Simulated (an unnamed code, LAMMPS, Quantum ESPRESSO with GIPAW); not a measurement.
# B12Ca6O24: predicting 11B and 43Ca parameters site by site

The model is a borate glass of 42 atoms, B12Ca6O24, relaxed by DFT.

```xyz
42
Lattice="8.3149 -0.2421 0.1994 -0.2421 7.6378 -0.1286 0.1994 -0.1286 7.4195" Properties=species:S:1:pos:R:3 pbc="T T T"
B     6.7537    3.0999    7.5309
B     7.4019    0.8945    1.3006
B     1.9248    4.0556    0.3907
B     5.8215    6.8691    7.4874
B     6.0385    0.4295    3.5682
B     1.6811    0.9706    1.8508
B     5.2673    4.8705    1.6236
B     2.8221    2.1172    6.2049
B     7.3991    6.0435    4.0171
B     5.2183    2.2200    5.4317
B     8.0627    4.3247    5.7152
B     3.9756    6.1286    3.4438
Ca    8.0205    1.0754    5.8395
Ca    2.3744    3.7241    3.7095
Ca    4.1845    1.4702    1.3427
Ca    0.2864    6.1060    0.8988
Ca    2.8534    6.8314    6.1641
Ca    7.6318    3.0355    2.8078
O     6.2716    0.9654    2.2159
O     0.2724    1.0305    1.9295
O     3.8437    2.3550    5.2392
O     4.5076    4.9826    2.7728
O     2.4159    1.7643    2.6591
O     7.9915    5.6445    5.2266
O     6.8766    7.3284    4.0968
O     5.7492    2.6587    6.5914
O     7.3532    5.2894    2.9138
O     7.2285   -0.2439    0.3453
O     7.5304    4.2088    7.0010
O     1.9788    4.9039    6.8792
O     1.9051    1.2067    5.8988
O     1.3713    4.1659    1.6414
O     5.1589   -0.0247    6.9689
O     2.8840    5.8675    4.1647
O     5.8085    3.6227    1.3635
O     4.5413    7.3804    3.4160
O     7.4822    2.1548    0.5194
O     2.2601    0.0397    1.0193
O     5.2327    5.8349    0.6783
O     6.0166    1.7182    4.4240
O     0.1790    3.5222    4.7530
O     2.8890    2.7669    7.4427
```

Atoms are numbered through the whole cell, in this order.

```csv
atom,surroundings,further,mean bond (Å),bridge angle (°)
B1,B[4],next 4 B,1.471,137
B2,B[4],next 4 B,1.472,131
B3,B[3],next 1 B,1.389,125
B4,B[3],next 2 B,1.379,134
B5,B[4],next 4 B,1.479,137
B6,B[3],next 1 B,1.379,142
B7,B[3],next 3 B,1.373,138
B8,B[3],next 2 B,1.384,126
B9,B[3],next 2 B,1.377,131
B10,B[3],next 3 B,1.374,140
B11,B[3],next 2 B,1.390,126
B12,B[3],next 2 B,1.379,137
Ca13,Ca[7],-,2.452,-
Ca14,Ca[6],-,2.404,-
Ca15,Ca[8],-,2.530,-
Ca16,Ca[7],-,2.416,-
Ca17,Ca[5],-,2.297,-
Ca18,Ca[8],-,2.451,-
```

Q: Estimate the NMR parameters of these atoms (PBEsol; GIPAW shieldings, PAW field gradients).

σ_iso holds no macroscopic shape term. C_Q is for 11B and 43Ca.

```csv
atom,σ_iso (ppm),span (ppm),C_Q (MHz),η_Q
B1,88.8,6.5,-0.32,0.60
B2,88.1,4.7,0.14,0.56
B3,69.4,41.5,2.37,0.62
B4,71.8,47.3,2.39,0.53
B5,87.9,7.4,0.46,0.59
B6,68.9,36.1,2.31,0.55
B7,74.9,6.2,2.39,0.18
B8,68.6,49.2,2.66,0.49
B9,71.2,39.2,2.37,0.32
B10,75.8,12.2,2.37,0.11
B11,68.9,32.2,2.59,0.22
B12,71.4,47.2,2.31,0.64
Ca13,1061,96,3.56,0.06
Ca14,1050,111,6.55,0.32
Ca15,1051,142,5.19,0.42
Ca16,1033,74,-3.16,0.66
Ca17,1027,79,4.19,0.80
Ca18,1061,51,2.76,0.80
```

Higher coordination shields B: the mean shift (read from the shieldings) drops by 17 ppm for each further neighbour. Planar BO3 has the far larger coupling (P_Q 2.5 against 0.3 MHz), which broadens its line and pulls it towards the narrow BO4 line, the more so the weaker the magnet. The 43Ca classes overlap, and bond length explains only part of their spread (correlation with the shift (read from the shieldings) -0.69 over 6 atoms). Over the 9 sites of class B[3], σ_iso falls with the mean bond length, by 3.6 ppm for each 0.01 Å (correlation -0.81). The shares of structural units belong to this one small cell, cooled at 20 K/ps, and are not those of a real glass; strain and the lack of motion tend to raise C_Q of tetrahedral and modifier sites. The response used a single k-point, (¼, ¼, ¼). In tests on three oxide cells of about 25 atoms that left errors of 1 to 3.5 ppm on Si and Al, under 1 ppm on B, Li and H and 5 to 12 ppm on O (r.m.s., against a shifted 2×2×2 mesh); other nuclei were not tested. Spans missed by up to 10 ppm on Si and Al and by tens of ppm on O, so none are given for anions.

Source: calculation with the unnamed code and Quantum ESPRESSO with GIPAW.

Wall times in the study that this comes from, which may hold more runs than are used here (PBEsol, CaB2O4, 42 atoms), on shared hosts:

| program | run | k-mesh | cutoff | hardware | wall time |
| --- | --- | --- | --- | --- | --- |
| unnamed code | SCF and fields at the nuclei | 2×2×2 | 420 eV | 2 threads of Intel Xeon at 2.30GHz | 23 s |

Each time is that of one step. Some steps read the files of earlier runs, which need not all be listed here.

[Logs are printed without paths, hosts, clocks, repeated set-up lines and the standing remarks that a program may print on its own settings, such as how far it seeks lower states.]

[Hosts, paths, dates, database ids (printed as entryN), source tags and the programs' standing remarks are cut or masked in the printed files.]

[Where a shifted k mesh is named, it is that of the shielding runs; field gradients and relaxations by the unnamed code can have run on the unshifted mesh.]

[This study's Quantum ESPRESSO runs used a patched development version (8.0dev).]
